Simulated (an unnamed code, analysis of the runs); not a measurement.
# From contact to tunnelling in a linear Pd-F chain, part 4 of 5

How fast does the current decay across a gap in a linear Pd-F chain?

unnamed code; DFT PBE, plane waves, PAW; relaxation of a chain's period (the session's first sound run).

So far, conductance of the junction (G₀): step 4 (the open system, stretch of the bond -0.2 Å) 1.39; step 5 (stretch of the bond 0.3 Å) 1.22; step 7 (stretch of the bond 0.7 Å) 0.550; step 8 (stretch of the bond 1.2 Å) 0.131.

## Step 9: The open system, stretch of the bond 1.8 Å

Level of this step: DFT PBE, plane waves, PAW; transmission of a junction in a chain (unnamed code).

The bond is now opened by 1.8 Å, the other bonds kept.

The cell differs from the one that the last finished run ended in (c 33.276 → 33.876 Å).

input.yaml reads:

```yaml
crystal:
  lattice:
    - [7.5, 0.0, 0.0]
    - [0.0, 7.5, 0.0]
    - [0.0, 0.0, 33.8760527331]
  atoms:
    - { symbol: Pd, position: [0.5, 0.5, 0.0], spin: 0.58 }
    - { symbol: F, position: [0.5, 0.5, 0.05917907], spin: 0.12 }
    - { symbol: Pd, position: [0.5, 0.5, 0.11835814], spin: 0.58 }
    - { symbol: F, position: [0.5, 0.5, 0.17753721], spin: 0.12 }
    - { symbol: Pd, position: [0.5, 0.5, 0.23671628], spin: 0.58 }
    - { symbol: F, position: [0.5, 0.5, 0.29589535], spin: 0.12 }
    - { symbol: Pd, position: [0.5, 0.5, 0.35507442], spin: 0.58 }
    - { symbol: F, position: [0.5, 0.5, 0.41425349], spin: 0.12 }
    - { symbol: Pd, position: [0.5, 0.5, 0.52656744], spin: 0.58 }
    - { symbol: F, position: [0.5, 0.5, 0.58574651], spin: 0.12 }
    - { symbol: Pd, position: [0.5, 0.5, 0.64492558], spin: 0.58 }
    - { symbol: F, position: [0.5, 0.5, 0.70410465], spin: 0.12 }
    - { symbol: Pd, position: [0.5, 0.5, 0.76328372], spin: 0.58 }
    - { symbol: F, position: [0.5, 0.5, 0.82246279], spin: 0.12 }
    - { symbol: Pd, position: [0.5, 0.5, 0.88164186], spin: 0.58 }
    - { symbol: F, position: [0.5, 0.5, 0.94082093], spin: 0.12 }
magnetization:
  spin_polarized: true
kpoints:
  mp_grid: { grid: [1, 1, 4] }
scf:
  occupations: { method: fermi_dirac, width: 0.05 }
hamiltonian:
  xc: pbe
output:
  transmission:
    e_range: [-2, 2]
    de: 0.035
    kmesh: [1, 1]
    reduced_basis: true
    leads: [[14, 0]]
  dos: { projected: true, e_range: [-4, 3] }
  write_potential: true
  write_density: true
  volumetric_format: npy
  elf: true
```

Run with:

```sh
dft run input.yaml --threads 4 --pin off --max-ram 8192MiB --backend cpu --events-out ev --progress --plain --runs-dir out
```

Numbers of over 12 decimals in the logs are rounded to 6 here.

The log of the run:

```text
[...]
Crystal: 16 atoms, lattice volume = 1905.528 Å³
Basis set: ecut = 420 eV, 37265 PW (Γ)
Bands: 124, of which v1, the nominal top of the filled ones, is band 100 counted from 1 (99 counted from 0)
Symmetry: 8 space group operations
[...]
k-points: 3 of 4 (time reversal used)
[...]
Starting moments: Σ|m| = 5.6 μB on 16 of 16 sites
[...]
filled         : 17.8 meV under the level at which it is neutral
    channels       : 0.000000e0 up, 3.000000e0 down
[...]
slowest decay  : 0.2793 /Å at (0.0000, 0.0000)
  junction   : crystal 0 to crystal 0, 1.70 to 31.57 Å
    transmission   : 0.000000e0 up, 4.122151e-2 down
[...]
conductance    : 2.6608e12 S/m² at 300 K (2.6616e12 on every other energy)
[...]
resistance     : 3.7097e-1 Ω µm² beyond half of each lead's own
[key lines of the parts left out:]
SCF converged after 78 iterations
Magnetization: 7.9787 μB (103.9894 up, 96.0106 down)
Free energy (F): -62227.774542 eV
Fermi energy:    -3.416504 eV
```

It took 6.8 min on 4 threads of Arm Neoverse V2, shared host; peak memory 5.2 GiB.

The transmission by energy, zero at the Fermi level:

```tsv
energy (eV)	spin up	spin down
-2.00	0	0
-1.90	0	0
-1.79	0	0
-1.69	0	0
-1.58	0	0
-1.48	0	0
-1.37	0.00166	0
-1.23	0.0176	0
-1.12	0.0259	0
-1.02	0.0371	0
-0.92	0.0560	0.00206
-0.81	0.0784	0.00480
-0.78	0.0793	0.00611
-0.70	0.0662	0.00993
-0.60	0.0616	0.0183
-0.49	0.0973	0.0361
-0.39	0.0218	0.0386
-0.28	0.00500	0.0360
-0.18	0	0.0336
-0.07	0	0.0361
-0.01	0	0.0412
0.07	0	0.0340
0.17	0	0.00736
0.28	0	0.00982
0.38	0	0.0130
0.48	0	0
0.59	0	0
0.69	0	0
0.80	0	0
0.91	0	0
1.01	0	0
1.11	0	0
1.22	0	0
1.36	0	0
1.47	0	0
1.57	0	0
1.68	0	0
1.78	0	0
1.89	0	0
1.99	0	0
```

The conductance is 0.0193 G₀, with 0 spin-up and 3 spin-down channels open in the lead. The conductance is 0.15 times that of the last run that gave one. The lead's Hamiltonian steps by 32.6 meV, which the program calls too much for a lead. The largest term of the program's error estimate is 12 %.

## Step 10: Landauer integrals

This step: Landauer integrals over the computed T(E), interpolated linearly between its energies (analysis of the runs above).

Numbers from this step:

```yaml
conductance_at_300_k_interpolated_from_t_e: 0.01919 G₀
thermopower_at_300_k: 7.444 μV/K
lorenz_number_over_l0: 0.8200
```

T(E) held rigid; rough near sharp steps of T(E). The conductance at 300 K by shift of the leads' level:

```tsv
shift of the leads' level (eV)	conductance at 300 K (G₀)
-1.450	4.3e-4
-1.400	7.7e-4
-1.350	0.00121
-1.300	0.00266
-1.250	0.00599
-1.200	0.00951
-1.150	0.0120
-1.100	0.0143
-1.050	0.0170
-1.000	0.0205
-0.950	0.0252
-0.900	0.0310
-0.850	0.0366
-0.800	0.0402
-0.750	0.0404
-0.700	0.0386
-0.650	0.0384
-0.600	0.0425
-0.550	0.0509
-0.450	0.0563
-0.400	0.0408
-0.350	0.0268
-0.300	0.0213
-0.250	0.0188
-0.200	0.0174
-0.150	0.0172
-0.100	0.0177
-0.050	0.0188
0.000	0.0192
0.050	0.0166
0.100	0.0110
0.150	0.00615
0.200	0.00446
0.250	0.00507
0.300	0.00735
0.350	0.00820
0.400	0.00425
0.450	0.00101
```

T(E) held rigid; rough near sharp steps of T(E). Thermopower at 300 K against shift of the leads' level:

shift of the leads' level (eV), thermopower at 300 K (μV/K) and a bar from the least value:
```
   -1.450       -119 #
   -1.400        -75 ####
   -1.300       -130 
   -1.250        -87 ###
   -1.200        -45 ######
   -1.100        -26 ########
   -1.050        -27 ########
   -1.000        -29 ########
   -0.950        -30 #######
   -0.850        -19 ########
   -0.800         -7 #########
   -0.750          3 ##########
   -0.650         -7 #########
   -0.600        -21 ########
   -0.550        -24 ########
   -0.450         24 ############
   -0.400         55 ##############
   -0.350         51 ##############
   -0.250         16 ###########
   -0.200          7 ##########
   -0.150         -1 ##########
   -0.050         -6 #########
    0.000          7 ##########
    0.050         36 ############
    0.100         72 ###############
    0.200         17 ###########
    0.250        -39 #######
    0.300        -36 #######
    0.400        133 ####################
    0.450        270 ##############################
```

The two levels move by half the bias each and T(E) is held rigid. The current from the zero-bias T(E) by bias:

```tsv
bias (V)	current from the zero-bias T(E) (μA)
0.000	0
0.100	0.145
0.200	0.270
0.300	0.369
0.400	0.456
0.500	0.543
0.600	0.644
0.700	0.767
0.800	0.920
0.900	1.12
1.000	1.35
1.100	1.56
1.200	1.74
1.300	1.90
1.400	2.05
1.500	2.20
1.600	2.36
1.700	2.51
1.800	2.64
1.900	2.75
2.000	2.84
```

The thermopower is 7.44 μV/K. The Lorenz ratio is 0.82, where the Wiedemann-Franz law gives 1. Moving the level by up to 0.1 eV either way gives -6.5 to 72 μV/K.

## Step 11: Transmission, stretch of the bond 2.5 Å

This step: DFT PBE, plane waves, PAW; transmission of a junction in a chain (unnamed code).

The bond is now opened by 2.5 Å, the other bonds kept.

The cell differs from the one that the last finished run ended in (c 33.876 → 34.576 Å).

input.yaml reads:

```yaml
crystal:
  lattice:
    - [7.5, 0.0, 0.0]
    - [0.0, 7.5, 0.0]
    - [0.0, 0.0, 34.5760527331]
  atoms:
    - { symbol: Pd, position: [0.5, 0.5, 0.0], spin: 0.58 }
    - { symbol: F, position: [0.5, 0.5, 0.057980976], spin: 0.12 }
    - { symbol: Pd, position: [0.5, 0.5, 0.115961953], spin: 0.58 }
    - { symbol: F, position: [0.5, 0.5, 0.173942929], spin: 0.12 }
    - { symbol: Pd, position: [0.5, 0.5, 0.231923905], spin: 0.58 }
    - { symbol: F, position: [0.5, 0.5, 0.289904882], spin: 0.12 }
    - { symbol: Pd, position: [0.5, 0.5, 0.347885858], spin: 0.58 }
    - { symbol: F, position: [0.5, 0.5, 0.405866834], spin: 0.12 }
    - { symbol: Pd, position: [0.5, 0.5, 0.536152189], spin: 0.58 }
    - { symbol: F, position: [0.5, 0.5, 0.594133166], spin: 0.12 }
    - { symbol: Pd, position: [0.5, 0.5, 0.652114142], spin: 0.58 }
    - { symbol: F, position: [0.5, 0.5, 0.710095118], spin: 0.12 }
    - { symbol: Pd, position: [0.5, 0.5, 0.768076095], spin: 0.58 }
    - { symbol: F, position: [0.5, 0.5, 0.826057071], spin: 0.12 }
    - { symbol: Pd, position: [0.5, 0.5, 0.884038047], spin: 0.58 }
    - { symbol: F, position: [0.5, 0.5, 0.942019024], spin: 0.12 }
magnetization:
  spin_polarized: true
kpoints:
  mp_grid: { grid: [1, 1, 4] }
scf:
  occupations: { method: fermi_dirac, width: 0.05 }
hamiltonian:
  xc: pbe
output:
  transmission:
    e_range: [-2, 2]
    de: 0.035
    kmesh: [1, 1]
    reduced_basis: true
    leads: [[14, 0]]
  dos: { projected: true, e_range: [-4, 3] }
  write_potential: true
  write_density: true
  volumetric_format: npy
```

The log of the run:

```text
[...]
Crystal: 16 atoms, lattice volume = 1944.903 Å³
Basis set: ecut = 420 eV, 38051 PW (Γ)
Bands: 124, of which v1, the nominal top of the filled ones, is band 100 counted from 1 (99 counted from 0)
Symmetry: 8 space group operations
[...]
k-points: 3 of 4 (time reversal used)
[...]
Starting moments: Σ|m| = 5.6 μB on 16 of 16 sites
[...]
filled         : 18.1 meV under the level at which it is neutral
    channels       : 0.000000e0 up, 3.000000e0 down
[...]
slowest decay  : 0.2793 /Å at (0.0000, 0.0000)
  junction   : crystal 0 to crystal 0, 1.70 to 32.27 Å
    transmission   : 0.000000e0 up, 4.359598e-3 down
[...]
conductance    : 2.8184e11 S/m² at 300 K (2.8206e11 on every other energy)
[...]
resistance     : 3.5433e0 Ω µm² beyond half of each lead's own
[key lines of the parts left out:]
SCF converged after 79 iterations
Magnetization: 7.9785 μB (103.9893 up, 96.0107 down)
Free energy (F): -62227.681651 eV
Fermi energy:    -3.463657 eV
```

Wall time 8.6 min (4 threads); peak memory 5.3 GiB.

The transmission by energy, zero at the Fermi level:

```tsv
energy (eV)	spin up	spin down
-2.000	0	0
-1.895	0	0
-1.790	0	0
-1.685	0	0
-1.615	0	0
-1.510	0	0
-1.405	1.2e-4	0
-1.300	1.9e-4	0
-1.195	0.00224	0
-1.090	0.00316	0
-0.985	0.00463	0
-0.915	0.00617	1.9e-4
-0.810	0.00893	4.6e-4
-0.775	0.00910	5.9e-4
-0.705	0.00748	9.6e-4
-0.600	0.00647	0.00173
-0.495	0.00904	0.00381
-0.390	0.00247	0.00420
-0.285	4.7e-4	0.00405
-0.215	0	0.00383
-0.110	0	0.00375
-0.005	0	0.00436
0.100	0	0.00207
0.205	0	5.2e-4
0.310	0	7.5e-4
0.415	0	1.2e-6
0.485	0	0
0.590	0	0
0.695	0	0
0.800	0	0
0.905	0	0
1.010	0	0
1.115	0	0
1.185	0	0
1.290	0	0
1.395	0	0
1.500	0	0
1.605	0	0
1.710	0	0
1.815	0	0
1.885	0	0
```

The conductance is 0.00205 G₀, with 0 spin-up and 3 spin-down channels open in the lead. The conductance is 0.11 times that of the last run that gave one. The lead's Hamiltonian steps by 32.2 meV, which the program calls too much for a lead. The largest term of the program's error estimate is 12 %.

## Step 12: Transmission between the leads, stretch of the bond 3.3 Å

The bond is now opened by 3.3 Å, the other bonds kept.

The cell differs from the one that the last finished run ended in (c 34.576 → 35.376 Å).

input.yaml, the sections that differ from step 11:

```yaml
crystal:
  lattice:
    - [7.5, 0.0, 0.0]
    - [0.0, 7.5, 0.0]
    - [0.0, 0.0, 35.3760527331]
  atoms:
    - { symbol: Pd, position: [0.5, 0.5, 0.0], spin: 0.58 }
    - { symbol: F, position: [0.5, 0.5, 0.056669785], spin: 0.12 }
    - { symbol: Pd, position: [0.5, 0.5, 0.11333957], spin: 0.58 }
    - { symbol: F, position: [0.5, 0.5, 0.170009354], spin: 0.12 }
    - { symbol: Pd, position: [0.5, 0.5, 0.226679139], spin: 0.58 }
    - { symbol: F, position: [0.5, 0.5, 0.283348924], spin: 0.12 }
    - { symbol: Pd, position: [0.5, 0.5, 0.340018709], spin: 0.58 }
    - { symbol: F, position: [0.5, 0.5, 0.396688494], spin: 0.12 }
    - { symbol: Pd, position: [0.5, 0.5, 0.546641722], spin: 0.58 }
    - { symbol: F, position: [0.5, 0.5, 0.603311506], spin: 0.12 }
    - { symbol: Pd, position: [0.5, 0.5, 0.659981291], spin: 0.58 }
    - { symbol: F, position: [0.5, 0.5, 0.716651076], spin: 0.12 }
    - { symbol: Pd, position: [0.5, 0.5, 0.773320861], spin: 0.58 }
    - { symbol: F, position: [0.5, 0.5, 0.829990646], spin: 0.12 }
    - { symbol: Pd, position: [0.5, 0.5, 0.88666043], spin: 0.58 }
    - { symbol: F, position: [0.5, 0.5, 0.943330215], spin: 0.12 }
# magnetization, kpoints, scf, hamiltonian, output: as in step 11
```

The log of the run:

```text
[...]
Crystal: 16 atoms, lattice volume = 1989.903 Å³
Basis set: ecut = 420 eV, 38959 PW (Γ)
Bands: 124, of which v1, the nominal top of the filled ones, is band 100 counted from 1 (99 counted from 0)
Symmetry: 8 space group operations
[...]
k-points: 3 of 4 (time reversal used)
[...]
Starting moments: Σ|m| = 5.6 μB on 16 of 16 sites
[...]
filled         : 19.3 meV under the level at which it is neutral
    channels       : 0.000000e0 up, 3.000000e0 down
[...]
slowest decay  : 0.2776 /Å at (0.0000, 0.0000)
  junction   : crystal 0 to crystal 0, 2.31 to 33.68 Å
    transmission   : 0.000000e0 up, 3.408512e-4 down
[...]
conductance    : 2.2074e10 S/m² at 300 K (2.2112e10 on every other energy)
[...]
resistance     : 4.5298e1 Ω µm² beyond half of each lead's own
[key lines of the parts left out:]
SCF converged after 89 iterations
Magnetization: 7.9784 μB (103.9892 up, 96.0108 down)
Free energy (F): -62227.624987 eV
Fermi energy:    -3.515342 eV
```

Wall time 4.9 min (4 threads); peak memory 4.3 GiB.

The conductance is 1.6e-4 G₀, with 0 spin-up and 3 spin-down channels open in the lead. The conductance is 0.078 times that of the last run that gave one. The lead's Hamiltonian steps by 31.8 meV, which the program calls too much for a lead. The largest term of the program's error estimate is 12 %.

## Step 13: The open system, stretch of the bond 4.2 Å

The bond is now opened by 4.2 Å, the other bonds kept.

The cell differs from the one that the last finished run ended in (c 35.376 → 36.276 Å).

input.yaml, the sections that differ from step 12:

```yaml
crystal:
  lattice:
    - [7.5, 0.0, 0.0]
    - [0.0, 7.5, 0.0]
    - [0.0, 0.0, 36.2760527331]
  atoms:
    - { symbol: Pd, position: [0.5, 0.5, 0.0], spin: 0.58 }
    - { symbol: F, position: [0.5, 0.5, 0.055263821], spin: 0.12 }
    - { symbol: Pd, position: [0.5, 0.5, 0.110527643], spin: 0.58 }
    - { symbol: F, position: [0.5, 0.5, 0.165791464], spin: 0.12 }
    - { symbol: Pd, position: [0.5, 0.5, 0.221055285], spin: 0.58 }
    - { symbol: F, position: [0.5, 0.5, 0.276319107], spin: 0.12 }
    - { symbol: Pd, position: [0.5, 0.5, 0.331582928], spin: 0.58 }
    - { symbol: F, position: [0.5, 0.5, 0.386846749], spin: 0.12 }
    - { symbol: Pd, position: [0.5, 0.5, 0.55788943], spin: 0.58 }
    - { symbol: F, position: [0.5, 0.5, 0.613153251], spin: 0.12 }
    - { symbol: Pd, position: [0.5, 0.5, 0.668417072], spin: 0.58 }
    - { symbol: F, position: [0.5, 0.5, 0.723680893], spin: 0.12 }
    - { symbol: Pd, position: [0.5, 0.5, 0.778944715], spin: 0.58 }
    - { symbol: F, position: [0.5, 0.5, 0.834208536], spin: 0.12 }
    - { symbol: Pd, position: [0.5, 0.5, 0.889472357], spin: 0.58 }
    - { symbol: F, position: [0.5, 0.5, 0.944736179], spin: 0.12 }
# magnetization, kpoints, scf, hamiltonian, output: as in step 12
```

The log of the run:

```text
[...]
Crystal: 16 atoms, lattice volume = 2040.528 Å³
Basis set: ecut = 420 eV, 39985 PW (Γ)
Bands: 124, of which v1, the nominal top of the filled ones, is band 100 counted from 1 (99 counted from 0)
Symmetry: 8 space group operations
[...]
k-points: 3 of 4 (time reversal used)
[...]
Starting moments: Σ|m| = 5.6 μB on 16 of 16 sites
[...]
filled         : 18.1 meV under the level at which it is neutral
    channels       : 0.000000e0 up, 3.000000e0 down
[...]
slowest decay  : 0.2793 /Å at (0.0000, 0.0000)
  junction   : crystal 0 to crystal 0, 1.70 to 33.97 Å
    transmission   : 0.000000e0 up, 1.961522e-5 down
[...]
conductance    : 1.2686e9 S/m² at 300 K (1.2710e9 on every other energy)
[...]
resistance     : 7.8829e2 Ω µm² beyond half of each lead's own
[key lines of the parts left out:]
SCF converged after 59 iterations
Magnetization: 7.9783 μB (103.9891 up, 96.0109 down)
Free energy (F): -62227.589160 eV
Fermi energy:    -3.570639 eV
```

Wall time 8.8 min (4 threads); peak memory 5.5 GiB.

The conductance is 9.2e-6 G₀, with 0 spin-up and 3 spin-down channels open in the lead. The conductance is 0.057 times that of the last run that gave one. The lead's Hamiltonian steps by 31.4 meV, which the program calls too much for a lead. The largest term of the program's error estimate is 11 %.

## Step 14: Side by side

Times are for 4 threads of Arm Neoverse V2, shared host. The runs compared:

```tsv
no.	stretch of the bond (Å)	conductance at 300 K (G₀)	time	memory (GiB)
1	-0.2	1.388	1.9 min	4.0
2	0.3	1.223	2.1 min	4.0
3	0.7	0.5496	2.3 min	4.1
4	1.2	0.1305	11 min	5.1
5	1.8	0.01932	6.8 min	5.2
6	2.5	0.002046	8.6 min	5.3
7	3.3	1.60e-4	4.9 min	4.3
8	4.2	9.21e-6	8.8 min	5.5
```

The runs together, line spin up. Table of transmission, spin up by energy, zero at the Fermi level:

```tsv
energy (eV)	-0.2	0.3	1.2	1.8	3.3	4.2
-2.000	0	0	0	0	0	0
-1.790	0	0	0	0	0	0
-1.615	0	0	0	0	0	0
-1.405	1.13	0.627	0.0140	0.00151	7.7e-6	3.5e-7
-1.195	2.60	2.05	0.148	0.0208	1.8e-4	1.1e-5
-0.985	2.80	2.50	0.282	0.0424	3.8e-4	2.3e-5
-0.810	2.87	2.68	0.457	0.0784	7.4e-4	4.5e-5
-0.775	2.88	2.70	0.458	0.0793	7.6e-4	4.6e-5
-0.670	2.90	2.75	0.382	0.0599	5.4e-4	3.1e-5
-0.635	2.89	2.75	0.381	0.0579	4.9e-4	2.8e-5
-0.600	2.88	2.74	0.412	0.0616	5.0e-4	2.8e-5
-0.495	2.84	2.64	0.657	0.0973	6.2e-4	3.2e-5
-0.460	2.83	2.60	0.659	0.0969	5.9e-4	3.0e-5
-0.390	2.66	2.17	0.140	0.0218	1.9e-4	1.2e-5
-0.215	0	0	0	0	0	0
-0.005	0	0	0	0	0	0
0.205	0	0	0	0	0	0
0.415	0	0	0	0	0	0
0.590	0	0	0	0	0	0
0.800	0	0	0	0	0	0
1.010	0	0	0	0	0	0
1.185	0	0	0	0	0	0
1.395	0	0	0	0	0	0
1.605	0	0	0	0	0	0
1.815	0	0	0	0	0	0
```

## Step 15: Fit

This step: exponential fit of the tunnelling conductance (analysis of the runs above).

A straight line through the logarithm tests for exponential decay.

Conductance of the junction against stretch of one bond:

```tsv
stretch of one bond (Å)	conductance of the junction (G₀)
1.800	0.0193
2.500	0.00205
3.300	1.6e-4
4.200	9.2e-6
```

Least-squares line through the logarithm of the conductance of the junction (ln values against stretch of one bond). The fit:

```tsv
slope	intercept	r.m.s. residual	points
-3.186	1.781	0.006513	4
```

By hand, from the two widest gaps: β = ln(1.6e-4 / 9.2e-6) / 0.9 Å = 3.17 per Å. With G ∝ exp(−2κd), κ = 1.587 Å⁻¹, and a flat barrier of ħ²κ²/2m = 3.81 eV·Å² × κ² = 9.59 eV would give it.

[end of part 4 of 5]

[Logs are printed without paths, hosts, clocks, repeated set-up lines and the standing remarks that a program may print on its own settings, such as how far it seeks lower states.]

[Hosts, paths, dates, database ids (printed as entryN), source tags and the programs' standing remarks are cut or masked in the printed files.]
